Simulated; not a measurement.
# How settings change the result for Cu/Pt superlattice along [001] (72 atoms), part 2 of 2

One fixed geometry of Cu/Pt superlattice along [001] (72 atoms) is solved on a ladder of settings. A setting counts as converged where the r.m.s. difference of forces stays under 1 % of the r.m.s. force.

Kohn-Sham DFT, PBE, PAW (set soft_2), plane waves.

The cell: 54 Cu and 18 Pt. The host structure and its lattice constant were typed by rule, without a check against the phase diagram. Spin–orbit coupling is left out.

So far. Step 3 (Functional BLYP): Forces differ from the reference by 63 meV/Å r.m.s., 58 % of their size; the pressure by +10 GPa. Step 4 (Γ point alone): Forces differ from the reference by 208 meV/Å r.m.s., 192 % of their size, far over a tolerance of 1 %; the energy by +38 meV/atom and the pressure by +1.0 GPa. The setting is coarser than the default on purpose.

## (5) Functional r2SCAN (500 eV)

The meta-GGA r2SCAN uses the kinetic energy density as well as the density and its gradient. Besides, the cutoff goes from 420 to 500 eV.

This step: Kohn-Sham DFT, r2SCAN, PAW (set soft_2), plane waves.

input.yaml reads:

```yaml
crystal:
  lattice:
    - [8.32406, 0.0, 0.0]
    - [0.0, 8.32406, 0.0]
    - [0.0, 0.0, 13.12984]
  atoms:
    [... the 72 atom lines of step 2 ...]
kpoints:
  mp_grid: { grid: [2, 2, 2] }
hamiltonian:
  xc: r2scan
scf:
  occupations: { method: cold, width: 0.15 }
output:
  forces: true
  stress: true
  populations: true
  dos:
    method: { smearing: { sigma: 0.15 } }
    de: 0.1
    projected:
      site_lists:
        Cu: [0, 1, 2, 3, 4, 5, 6, 7, 8, 9, 10, 11, 12, 13, 14, 15, 16, 17, 18, 19, 20, 21, 22, 23, 24, 25, 26, 27, 28, 29, 30, 31, 32, 33, 34, 35, 36, 37, 38, 39, 40, 41, 45, 46, 47, 48, 49, 50, 51, 52, 53, 60, 61, 62]
        Pt: [42, 43, 44, 54, 55, 56, 57, 58, 59, 63, 64, 65, 66, 67, 68, 69, 70, 71]
  eigenvalues: true
```

On the command line:

```bash
$ dft run input.yaml --threads 4 --pin off --max-ram 8192MiB --backend cpu --events-out ev --progress --plain --runs-dir out
```

Numbers of over 12 decimals in the logs are rounded to 6 here.

The program printed:

```text
[...]
Crystal: 72 atoms, lattice volume = 909.766 Å³
Basis set: ecut = 500 eV, 23115 PW (Γ), exchange–correlation on 256×256×384 points (64 copies of the dense FFT grid, shifted against one another)
Bands: 810, of which v1, the nominal top of the filled ones, is band 675 counted from 1 (674 counted from 0)
Symmetry: 144 space group operations
[...]
k-points: 6 of 8
[...]
SCF iter   1: F=—  HF=-583753.300355 eV  |F-HF|=—  |Δ(HF+E_count)|=         —  Δρ=3.76e-2  dr2=8.16e0  dr2_τ=2.06e-1  ethr=1.77e-3  ⟨swp⟩=5.2  Hψ=16803  notcnv=0  defer=132
[...]
SCF iter  13: F=—  HF=-583752.172926 eV  |F-HF|=—  |Δ(HF+E_count)|=   1.56e-8  S|Δr|=    0.00e0  Δρ=5.63e-6  dr2=9.29e-7  dr2_τ=1.00e-8  ethr=1.07e-10  ⟨swp⟩=2.0  Hψ=6249  notcnv=0  defer=724
SCF iter  14: F=-583752.172926 eV  HF=-583752.172926 eV  |F-HF|=5.44e-8  |Δ(HF+E_count)|=   6.75e-9  S|Δr|=    0.00e0  Δρ=2.85e-6  dr2=6.26e-8  dr2_τ=2.14e-9  ethr=7.41e-12  ⟨swp⟩=8.2  Hψ=22336  notcnv=0
SCF 1 converged in 14 iterations: F = -583752.172926 eV  dr2 = 6.26e-8
[...]
SCF converged after 14 iterations
[...]
Free energy (F): -583752.172926 eV
[...]
Internal energy: -583752.512187 eV  (E = F + TS)
E sigma→0 (E₀):  -583752.286013 eV
Entropy (-TS):   0.339261 eV (4.712 meV/atom)
Fermi energy:    18.155696 eV
[...]
Σ components = -583752.172926   (vs F -583752.172926, Δ=0.00e0)
--- Forces (eV/Å), atoms counted from 1 ---
  atom   1  Cu    -0.00000000     0.00000000     0.30399890
  atom   2  Cu    -0.00000000     0.00000000     0.30399890
  atom   3  Cu    -0.00000000     0.00000000     0.30399890
  atom   4  Cu    -0.00000000     0.00000000     0.30399890
[...]
atom  72  Pt     0.00000000     0.00000000     0.00915084
  max |Σ_I F_I| component: 9.94e-16 eV/Å
--- Stress (GPa, compression-positive) ---
       -2.518789       0.000000      -0.000000
       -0.000000      -2.518789       0.000000
       -0.000000       0.000000      -2.526107
  P = ⅓ Tr σ = -2.5212 GPa (-25.212 kbar)
--- Band table (eV; the first three rows and the last of 6) ---
[...]
--- Löwdin populations: 72 sites ---
  site symbol       q [e]
     0     Cu     18.7013
     1     Cu     18.7013
     2     Cu     18.7013
[...]
71     Pt     18.0309
  spilling = 0.008416 (of n_electrons = 1350.000000)
```

Elapsed: 7.5 min, on 4 threads of Arm Neoverse V2, shared host; peak memory 6.7 GiB; 29 min of CPU time.

The program notes that it cut back its work space to fit the memory limit.

Forces differ from the reference by 33 meV/Å r.m.s., 30 % of their size; the pressure by -6.5 GPa. It took 7.5 min and 14 cycles; the reference's time can't be set against it, since the two runs asked for unlike analyses.

## (6) Support functions medium

The cell is solved in localised support functions. The level medium gives here a grid of 48×48×60 points and a radius of 3.61 Å.

This step: Kohn-Sham DFT, PBE, PAW (set soft_2), localised support functions (medium).

input.yaml, the sections that differ from step 5:

```yaml
hamiltonian:
  xc: pbe
scf:
  occupations: { method: cold, width: 0.15 }
  eigensolver: { kind: { support_functions: { accuracy: medium } } }
  max_iter: 150
output:
  forces: true
  stress: true
# crystal, kpoints: as in step 5
```

The program printed:

```text
Warning: scf.eigensolver.kind.support_functions: disabling space-group detection — the functions' gradient is summed over unrotated k-points, so no spatial operation reduces the k-mesh or symmetrises the density; time reversal is kept, so that k and −k are solved as one point where they differ and the mesh holds both, and exact exchange and, on two spinor components, a DFT+U term hold to it where the run has them: [...]
settings of this run that can trade accuracy for cost: scf.eigensolver.kind.support_functions [...]
[...]
Crystal: 72 atoms, lattice volume = 909.766 Å³
Basis set: ecut = 420 eV, 17699 PW (Γ), exchange–correlation on 120×120×180 points (8 copies of the dense FFT grid, shifted against one another)
Bands: 810, of which v1, the nominal top of the filled ones, is band 675 counted from 1 (674 counted from 0)
Symmetry: 1 space group operations
k-points: 8
[...]
Eigensolver: Support functions (medium, 48×48×60 points, laid for a spacing of at most 0.228497 Å, radius 3.607454 Å, 2 species' potentials softened for the grid, 2 wholly corrected for its errors in the mean over positions, 2 with the egg-box correction, energy correction by stochastic trace)
[...]
SCF iter   1: F=—  HF=-583247.313774 eV  |F-HF|=—  |Δ(HF+E_count)|=         —  Δρ=1.74e-1  dr2=1.80e3  ethr=1.00e-1
[...]
SCF iter  14: F=—  HF=-583176.219980 eV  |F-HF|=—  |Δ(HF+E_count)|=   5.44e-3  S|Δr|=    0.00e0  Δρ=1.90e-5  dr2=2.32e-6  ethr=9.97e-10  κ⁻¹=3.0e-6(r=7)
SCF iter  15: F=-583176.224624 eV  HF=-583176.224624 eV  |F-HF|=3.13e-7  |Δ(HF+E_count)|=   4.64e-3  S|Δr|=    0.00e0  Δρ=6.38e-6  dr2=3.62e-7  ethr=1.72e-10
SCF 1 converged in 15 iterations: F = -583176.303731 eV  dr2 = 3.62e-7
[...]
SCF converged after 15 iterations
[...]
Free energy (F): -583176.303731 eV
[...]
Internal energy: -583176.631267 eV  (E = F + TS)
E sigma→0 (E₀):  -583176.412910 eV
Entropy (-TS):   0.327536 eV (4.549 meV/atom)
Fermi energy:    18.416139 eV
[...]
Σ components = -583176.303731   (vs F -583176.303731, Δ=0.00e0)
--- Forces (eV/Å), atoms counted from 1 ---
  atom   1  Cu    -0.00016232    -0.00016232     0.34167044
  atom   2  Cu     0.00036387    -0.00001491     0.34238870
  atom   3  Cu    -0.00079029     0.00030855     0.34325570
  atom   4  Cu    -0.00001491     0.00036387     0.34238870
[...]
atom  72  Pt     0.00120622     0.00120622    -0.09215531
  max |Σ_I F_I| component: 7.87e-3 eV/Å
--- Stress (GPa, compression-positive) ---
        3.926221      -0.000184      -0.000343
       -0.000184       3.926221      -0.000343
       -0.000343      -0.000343       4.189868
  P = ⅓ Tr σ = 4.0141 GPa (40.141 kbar)
--- Band table (eV; the first three rows and the last of 8) ---
[...]
guard bands above this table: 117 of the run's 810 bands (output.publish_guard_bands: true publishes all)
[...]
```

Elapsed: 5.9 min, on 4 threads; peak memory 3.8 GiB; 22 min of CPU time.

The program notes that the band table was not solved further than the SCF left it and it switched symmetry off.

Keys that differ from the reference: support_functions.accuracy = "medium" and scf.max_iter = 150.

Forces differ from the reference by 1.5 meV/Å r.m.s., 1.4 % of their size, over a tolerance of 1 %; the energy by -3.2 meV/atom. The two runs also began from different starting densities, which bears on cycles and time.

## (7) All settings compared

Each row is set against the plane-wave reference (Kohn-Sham DFT, PBE, PAW (set soft_2), plane waves; r.m.s. force component 0.109 eV/Å). Energies are set beside the reference only for runs with its functional, potentials and electron count. Times are for 4 threads of Arm Neoverse V2, shared host. The reference's time includes the DOS, ELF and grids, which some other runs skip.

| run | Δ force, r.m.s. (meV/Å) | share of r.m.s. force (%) | Δ energy (meV/atom) | Δ pressure (GPa) | cycles | time | host memory (GiB) |
| --- | --- | --- | --- | --- | --- | --- | --- |
| reference | - | - | - | - | 12 | 4.5 min | 5.8 |
| functional BLYP | 63.2 | 58.1 | - | 10.1 | 12 | 4.6 min | 5.8 |
| Γ point alone | 208 | 192 | 38.1 | 1.01 | 10 | 37 s | 2.0 |
| functional r2SCAN (500 eV) | 32.7 | 30.0 | - | -6.54 | 14 | 7.5 min | 6.7 |
| support functions medium | 1.47 | 1.35 | -3.21 | -0.009 | 15 | 5.9 min | 3.8 |

## (8) The reference in detail

The comparisons rest on this run, so its electronic structure is set out here.

Neighbours are counted within 3.11 Å (Cu-Cu), 3.11 Å (Cu-Pt), 3.11 Å (Pt-Pt), cutoffs set anew for this text.

Length of the force by element and coordination:

| element | coordination | atoms | mean length of the force (eV/Å) | spread | least | most |
| --- | --- | --- | --- | --- | --- | --- |
| Cu | all | 54 | 0.170 | 0.124 | 0.0565 | 0.343 |
| Cu | 12 | 18 | 0.110 | 0 | 0.110 | 0.110 |
| Cu | 13 | 36 | 0.200 | 0.143 | 0.0565 | 0.343 |
| Pt | all | 18 | 0.0971 | 0 | 0.0971 | 0.0971 |

Intrinsic-atomic-orbital charges by element and coordination:

| element | coordination | atoms | mean charge (e) | spread | least | most |
| --- | --- | --- | --- | --- | --- | --- |
| Cu | all | 54 | 0.0946 | 0.0623 | 0.0219 | 0.174 |
| Cu | 12 | 18 | 0.0879 | 0 | 0.0879 | 0.0879 |
| Cu | 13 | 36 | 0.098 | 0.0761 | 0.0219 | 0.174 |
| Pt | all | 18 | -0.284 | 0 | -0.284 | -0.284 |

By region:

| region | atoms | mean length of the force (eV/Å) | net charge (e) |
| --- | --- | --- | --- |
| Cu | 54 | 0.17 | 5.11 |
| Pt | 18 | 0.097 | -5.11 |

Density of states as counts of states in windows of 1 eV (from the Fermi level), total and the larger projections:

| from (eV) | to (eV) | total | Cu d | Pt d | Cu s |
| --- | --- | --- | --- | --- | --- |
| -18 | -10 | 0.0 | 0.0 | 0.0 | 0.0 |
| -10 | -9 | 0.5 | 0.0 | 0.0 | 0.2 |
| -9 | -8 | 5.4 | 0.0 | 0.0 | 3.4 |
| -8 | -7 | 7.7 | 0.2 | 0.4 | 5.0 |
| -7 | -6 | 21.5 | 1.6 | 5.6 | 9.7 |
| -6 | -5 | 43.5 | 7.3 | 24.3 | 8.4 |
| -5 | -4 | 78.1 | 44.0 | 21.6 | 10.3 |
| -4 | -3 | 177.0 | 139.6 | 30.7 | 3.2 |
| -3 | -2 | 179.4 | 148.1 | 22.9 | 3.6 |
| -2 | -1 | 189.4 | 162.3 | 22.4 | 2.7 |
| -1 | 0 | 71.7 | 24.9 | 34.8 | 6.9 |
| 0 | 1 | 20.7 | 4.4 | 6.1 | 5.2 |
| 1 | 2 | 16.9 | 1.9 | 4.1 | 4.2 |
| 2 | 3 | 21.1 | 1.7 | 2.5 | 5.9 |
| 3 | 4 | 12.6 | 0.7 | 0.8 | 2.8 |
| 4 | 5 | 15.8 | 0.7 | 0.7 | 4.5 |

The curve was stored every 0.100 eV, coarse against its broadening of 0.08 eV, so these counts are rough.

The stored curve holds about 774 of the 1350 electrons; the rest, give or take the few that broadening carries across the Fermi level, lie in deeper levels below its range.

The levels nearest the highest filled one (over half full), pooled over k-points and spins:

| level less the highest filled one (eV) | occupation |
| --- | --- |
| -0.016 | 1.98 |
| -0.016 | 1.98 |
| 0 | 1.88 |
| 0 | 1.88 |
| 0 | 1.88 |
| 0 | 1.88 |
| 0.0977 | 0.993 |
| 0.0977 | 0.993 |
| 0.0977 | 0.993 |
| 0.0977 | 0.993 |
| 0.113 | 0.847 |
| 0.113 | 0.847 |

Planar average of the electrostatic potential energy along the normal, with the Fermi level as zero, after a running mean with a triangular window 4 Å wide at its base:

| height (Å) | potential energy (eV) |
| --- | --- |
| 0.0 | -10.09 |
| 0.4 | -9.45 |
| 0.7 | -8.99 |
| 1.2 | -8.40 |
| 1.5 | -8.31 |
| 1.9 | -8.55 |
| 2.2 | -8.59 |
| 2.6 | -8.35 |
| 2.9 | -8.23 |
| 3.4 | -8.43 |
| 3.6 | -8.53 |
| 4.1 | -8.36 |
| 4.5 | -8.21 |
| 4.8 | -8.36 |
| 5.3 | -8.53 |
| 5.5 | -8.43 |
| 6.0 | -8.23 |
| 6.3 | -8.35 |
| 6.7 | -8.59 |
| 7.0 | -8.55 |
| 7.4 | -8.31 |
| 7.7 | -8.41 |
| 8.2 | -9.00 |
| 8.5 | -9.45 |
| 8.9 | -10.10 |
| 9.3 | -10.85 |
| 9.6 | -11.35 |
| 10.1 | -11.71 |
| 10.4 | -11.69 |
| 10.8 | -11.53 |
| 11.1 | -11.50 |
| 11.5 | -11.64 |
| 11.8 | -11.72 |
| 12.3 | -11.52 |
| 12.5 | -11.11 |
| 13.0 | -10.32 |

Valence density in the ca plane at fractional y = 0.000, with atoms of Cu and Pt within 0.2 Å of it. It is the smooth field of the valence electrons, not physical close to the nuclei.

Ten steps, logarithmic in the rise over the least value, from '0' (0 e/Å³) to '9' (52 e/Å³), each cell a mean:
```
5884100026873000037862000135653100001
2442000003431000013431000024442000000
0000000000000000000000000001210000000
0000000000000000000000000000000000000
0000000000000000000000000001110000000
1331000002321000012320000023432000000
5874100026873000037862000135653100001
6995100027984000048973000146664100001
4773000015762000026752000135653100001
1221000002320000002320000013331000000
0000000000000000000000000001110000000
0000000000000000000000000000000000000
0110000000110000001100000012221000000
3552000014541000014541000124542000000
5985100027973000037972000146654100001
6995100027984000038973000146664100001
3553000014652000024641000124542000000
0110000001110000001110000012221000000
0000000000000000000000000000000000000
0000000000000000000000000001100000000
1221000001220000002210000012321000000
4663000015752000025751000135553100001
6995100027984000048973000146664100001
```
Columns run along c (13.1 Å), rows up along a (8.3 Å). Atoms in or near the plane, at fractional coordinates: Cu at (0.04, 0.00), Cu at (0.04, 0.33), Cu at (0.04, 0.67), Cu at (0.28, 0.00), Cu at (0.28, 0.33), Cu at (0.28, 0.67), Cu at (0.52, 0.00), Cu at (0.52, 0.33), Cu at (0.52, 0.67), Pt at (0.76, 0.00), Pt at (0.76, 0.33), Pt at (0.76, 0.67).

Electrostatic potential energy in the ca plane at fractional y = 0.000, with atoms of Cu and Pt within 0.2 Å of it. With pseudopotentials it is smooth inside the atoms' cores, unlike the true potential.

Values in eV, 12 rows by 16 columns, each cell a mean:
```
-20  -7  20  10 -24   3  20   2 -24  11  20 -12 -34   6  21  16
 16  18  20  19  16  19  20  19  16  20  20  16  11  19  19  19
 10  14  20  18   8  16  20  16   8  18  20  11  -1  17  19  19
-28 -14  20   6 -32  -3  20  -4 -32   7  20 -19 -40   2  21  15
-20  -7  20  10 -24   3  20   2 -24  11  20 -12 -34   6  21  16
 16  18  20  19  16  19  20  19  16  20  20  16  11  19  19  19
 10  14  20  18   8  16  20  16   8  18  20  11  -1  17  19  19
-28 -14  20   6 -32  -3  20  -4 -32   7  20 -19 -40   2  21  15
-20  -7  20  10 -24   3  20   2 -24  11  20 -12 -34   6  21  16
 16  18  20  19  16  19  20  19  16  20  20  16  11  19  19  19
 10  14  20  18   8  16  20  16   8  18  20  11  -1  17  19  19
-28 -14  20   6 -32  -3  20  -4 -32   7  20 -19 -40   2  21  15
```
Columns run along c (13.1 Å; values clipped at the 3rd and 97th percentile), rows up along a (8.3 Å). Atoms in or near the plane, at fractional coordinates: Cu at (0.04, 0.00), Cu at (0.04, 0.33), Cu at (0.04, 0.67), Cu at (0.28, 0.00), Cu at (0.28, 0.33), Cu at (0.28, 0.67), Cu at (0.52, 0.00), Cu at (0.52, 0.33), Cu at (0.52, 0.67), Pt at (0.76, 0.00), Pt at (0.76, 0.33), Pt at (0.76, 0.67).

Mean intrinsic-atomic-orbital charges: Cu +0.09, Pt -0.28 e. Among metals such projection charges depend strongly on the orbitals used and are no measure of ionicity. By these charges the region 'Cu' has given 5.1 e to 'Pt'; where the regions aren't neutral units, this includes their ionic charge. Within 0.4 eV of the Fermi level the largest share is Pt d (57 % of the projected weight).

## (9) Distances and neighbours

These statistics describe the geometry on which the runs were made.

Density 12.7 g/cm³, 12.64 Å³ an atom.

g(r), total and by pair (bins of 0.1 Å):

| r (Å) | total | Cu-Cu | Cu-Pt | Pt-Pt |
| --- | --- | --- | --- | --- |
| 2.35 | 0.00 | 0.00 | 0.00 | 0.00 |
| 2.45 | 3.28 | 5.84 | 0.00 | 0.00 |
| 2.55 | 7.76 | 8.41 | 8.09 | 0.00 |
| 2.65 | 0.00 | 0.00 | 0.00 | 0.00 |
| 2.75 | 5.22 | 6.96 | 0.00 | 20.90 |
| 2.85 | 1.26 | 0.00 | 0.00 | 20.20 |
| 2.95 | 0.00 | 0.00 | 0.00 | 0.00 |
| 3.05 | 0.53 | 0.94 | 0.00 | 0.00 |
| 3.15 | 0.52 | 0.92 | 0.00 | 0.00 |
| 3.25 | 0.48 | 0.00 | 1.29 | 0.00 |
| 3.35 | 0.00 | 0.00 | 0.00 | 0.00 |
| 3.45 | 0.00 | 0.00 | 0.00 | 0.00 |
| 3.55 | 0.00 | 0.00 | 0.00 | 0.00 |
| 3.65 | 0.00 | 0.00 | 0.00 | 0.00 |
| 3.75 | 0.36 | 0.00 | 0.97 | 0.00 |
| 3.85 | 0.00 | 0.00 | 0.00 | 0.00 |
| 3.95 | 2.61 | 3.48 | 0.00 | 10.40 |
| 4.05 | 0.00 | 0.00 | 0.00 | 0.00 |
| 4.15 | 2.31 | 4.10 | 0.00 | 0.00 |
| 4.25 | 1.10 | 0.00 | 2.93 | 0.00 |
| 4.35 | 0.00 | 0.00 | 0.00 | 0.00 |
| 4.45 | 0.00 | 0.00 | 0.00 | 0.00 |
| 4.55 | 0.00 | 0.00 | 0.00 | 0.00 |
| 4.65 | 5.58 | 8.25 | 2.51 | 0.00 |
| 4.75 | 1.80 | 0.00 | 4.80 | 0.00 |
| 4.85 | 0.86 | 0.00 | 0.00 | 13.80 |
| 4.95 | 0.81 | 1.44 | 0.00 | 0.00 |
| 5.05 | 2.76 | 3.53 | 2.08 | 0.00 |
| 5.15 | 0.75 | 0.00 | 2.00 | 0.00 |
| 5.25 | 0.00 | 0.00 | 0.00 | 0.00 |
| 5.35 | 0.70 | 0.00 | 1.86 | 0.00 |
| 5.45 | 0.00 | 0.00 | 0.00 | 0.00 |
| 5.55 | 1.96 | 1.76 | 1.73 | 5.27 |
| 5.65 | 0.00 | 0.00 | 0.00 | 0.00 |
| 5.75 | 0.31 | 0.55 | 0.00 | 0.00 |
| 5.85 | 0.00 | 0.00 | 0.00 | 0.00 |
| 5.95 | 0.00 | 0.00 | 0.00 | 0.00 |
| 6.05 | 1.36 | 2.42 | 0.00 | 0.00 |
| 6.15 | 0.54 | 0.00 | 1.43 | 0.00 |
| 6.25 | 2.47 | 3.00 | 0.00 | 12.50 |
| 6.35 | 2.10 | 3.52 | 0.34 | 0.00 |
| 6.45 | 1.93 | 0.87 | 3.86 | 0.00 |
| 6.55 | 0.00 | 0.00 | 0.00 | 0.00 |
| 6.65 | 0.45 | 0.00 | 1.20 | 0.00 |

Neighbours by pair of elements; one cutoff, the widest of the pairs' first minima of g(r), serves all pairs of this metal (cutoffs were set anew for this text, so counts can differ from the run's own analysis):

| pair A-B | cutoff (Å) | bonds | mean length (Å) | spread (Å) | shortest (Å) | B about A | A about B |
| --- | --- | --- | --- | --- | --- | --- | --- |
| Cu-Cu | 3.11 | 306 | 2.63 | 0.173 | 2.49 | 11.3 | 11.3 |
| Cu-Pt | 3.11 | 72 | 2.59 | 0 | 2.59 | 1.33 | 4 |
| Pt-Pt | 3.11 | 72 | 2.79 | 0.018 | 2.77 | 8 | 8 |

How many atoms have how many bonded neighbours:

| element | mean | 12 | 13 |
| --- | --- | --- | --- |
| Cu | 12.7 | 18 | 36 |
| Pt | 12 | 18 | 0 |

For some of the pairs, g(r) has its first main peak near 2.50 Å (Cu-Cu), 2.58 Å (Cu-Pt) and 2.80 Å (Pt-Pt). With the cutoffs above, 67 % of Cu atoms have 13 and all Pt atoms have 12 bonded neighbours.

A closer look about Cu4, picked at random: 14 atoms, nearest first, numbered in the order of the input, with positions taken from that point.

| atom | x | y | z | distance (Å) | bonds | intrinsic-atomic-orbital charge (e) | Fx | Fy | Fz (eV/Å) |
| --- | --- | --- | --- | --- | --- | --- | --- | --- | --- |
| Cu4 | 0.00 | 0.00 | 0.00 | 0.00 | 13 | 0.17 | 0.000 | 0.000 | 0.343 |
| Cu9 | -1.39 | -1.39 | 1.54 | 2.49 | 12 | 0.09 | 0.000 | 0.000 | 0.110 |
| Cu7 | 1.39 | -1.39 | 1.54 | 2.49 | 12 | 0.09 | 0.000 | 0.000 | 0.110 |
| Cu18 | -1.39 | 1.39 | 1.54 | 2.49 | 12 | 0.09 | 0.000 | 0.000 | 0.110 |
| Cu16 | 1.39 | 1.39 | 1.54 | 2.49 | 12 | 0.09 | 0.000 | 0.000 | 0.110 |
| Pt58 | 1.39 | -1.39 | -1.69 | 2.59 | 12 | -0.28 | 0.000 | 0.000 | -0.097 |
| Pt60 | -1.39 | -1.39 | -1.69 | 2.59 | 12 | -0.28 | 0.000 | 0.000 | -0.097 |
| Pt69 | -1.39 | 1.39 | -1.69 | 2.59 | 12 | -0.28 | 0.000 | 0.000 | -0.097 |
| Pt67 | 1.39 | 1.39 | -1.69 | 2.59 | 12 | -0.28 | 0.000 | 0.000 | -0.097 |
| Cu1 | 0.00 | -2.77 | 0.00 | 2.77 | 13 | 0.17 | 0.000 | 0.000 | 0.343 |
| Cu5 | 2.77 | 0.00 | 0.00 | 2.77 | 13 | 0.17 | 0.000 | 0.000 | 0.343 |
| Cu6 | -2.77 | 0.00 | 0.00 | 2.77 | 13 | 0.17 | 0.000 | 0.000 | 0.343 |
| Cu13 | 0.00 | 2.77 | 0.00 | 2.77 | 13 | 0.17 | 0.000 | 0.000 | 0.343 |
| Cu19 | 0.00 | 0.00 | 3.09 | 3.09 | 13 | 0.02 | 0.000 | 0.000 | 0.057 |

The column of bonds counts only the pairs Cu-Cu within 3.11 Å, Cu-Pt within 3.11 Å, Pt-Pt within 3.11 Å; other neighbours, such as metal atoms beside each other in a compound, aren't counted, and periodic images can show an atom twice.

## (10) What came out

| Quantity | Value |
| --- | --- |
| free energy per atom | -8099.6677 eV/atom |
| density | 12.67 g/cm³ |
| pressure | 4.023 GPa |
| r.m.s. force component | 0.1088 eV/Å |
| wall time of the 5 DFT runs | 23 min |

In words: No finished run tests a higher cutoff or a denser k-mesh on its own, so convergence there is open, and in a cell without a clear gap sampling can be the largest error. Of the numerical variants, support functions medium (1.4 %) and Γ point alone (192 %) lie over 1 %. Among the changes of functional, dispersion, potentials or spin set against this reference, functional BLYP moves the forces most, by 63 meV/Å r.m.s. (58 %). At 72 atoms the run with support functions medium takes roughly 1.3 times the time of plane waves (whose run also made extra analyses, so the like-for-like ratio is larger), in 15 SCF cycles against 12. Differences between support functions and plane waves include what basis error the plane-wave run still has.

30 levels are partly filled, by over 2 % (on the run's k-points), as in a metal. With the cutoffs above, 67 % of Cu atoms have 13 and all Pt atoms have 12 bonded neighbours.

What to keep in mind: The geometry was minimised with a classical potential and isn't relaxed at this level: its force components are 0.11 eV/Å r.m.s. The pressure of 4.0 GPa says that the cell would expand at this level of theory.

[Logs are printed without paths, hosts, clocks, repeated set-up lines and the standing remarks that a program may print on its own settings, such as how far it seeks lower states.]

[Hosts, paths, dates, database ids (printed as entryN), source tags and the programs' standing remarks are cut or masked in the printed files.]
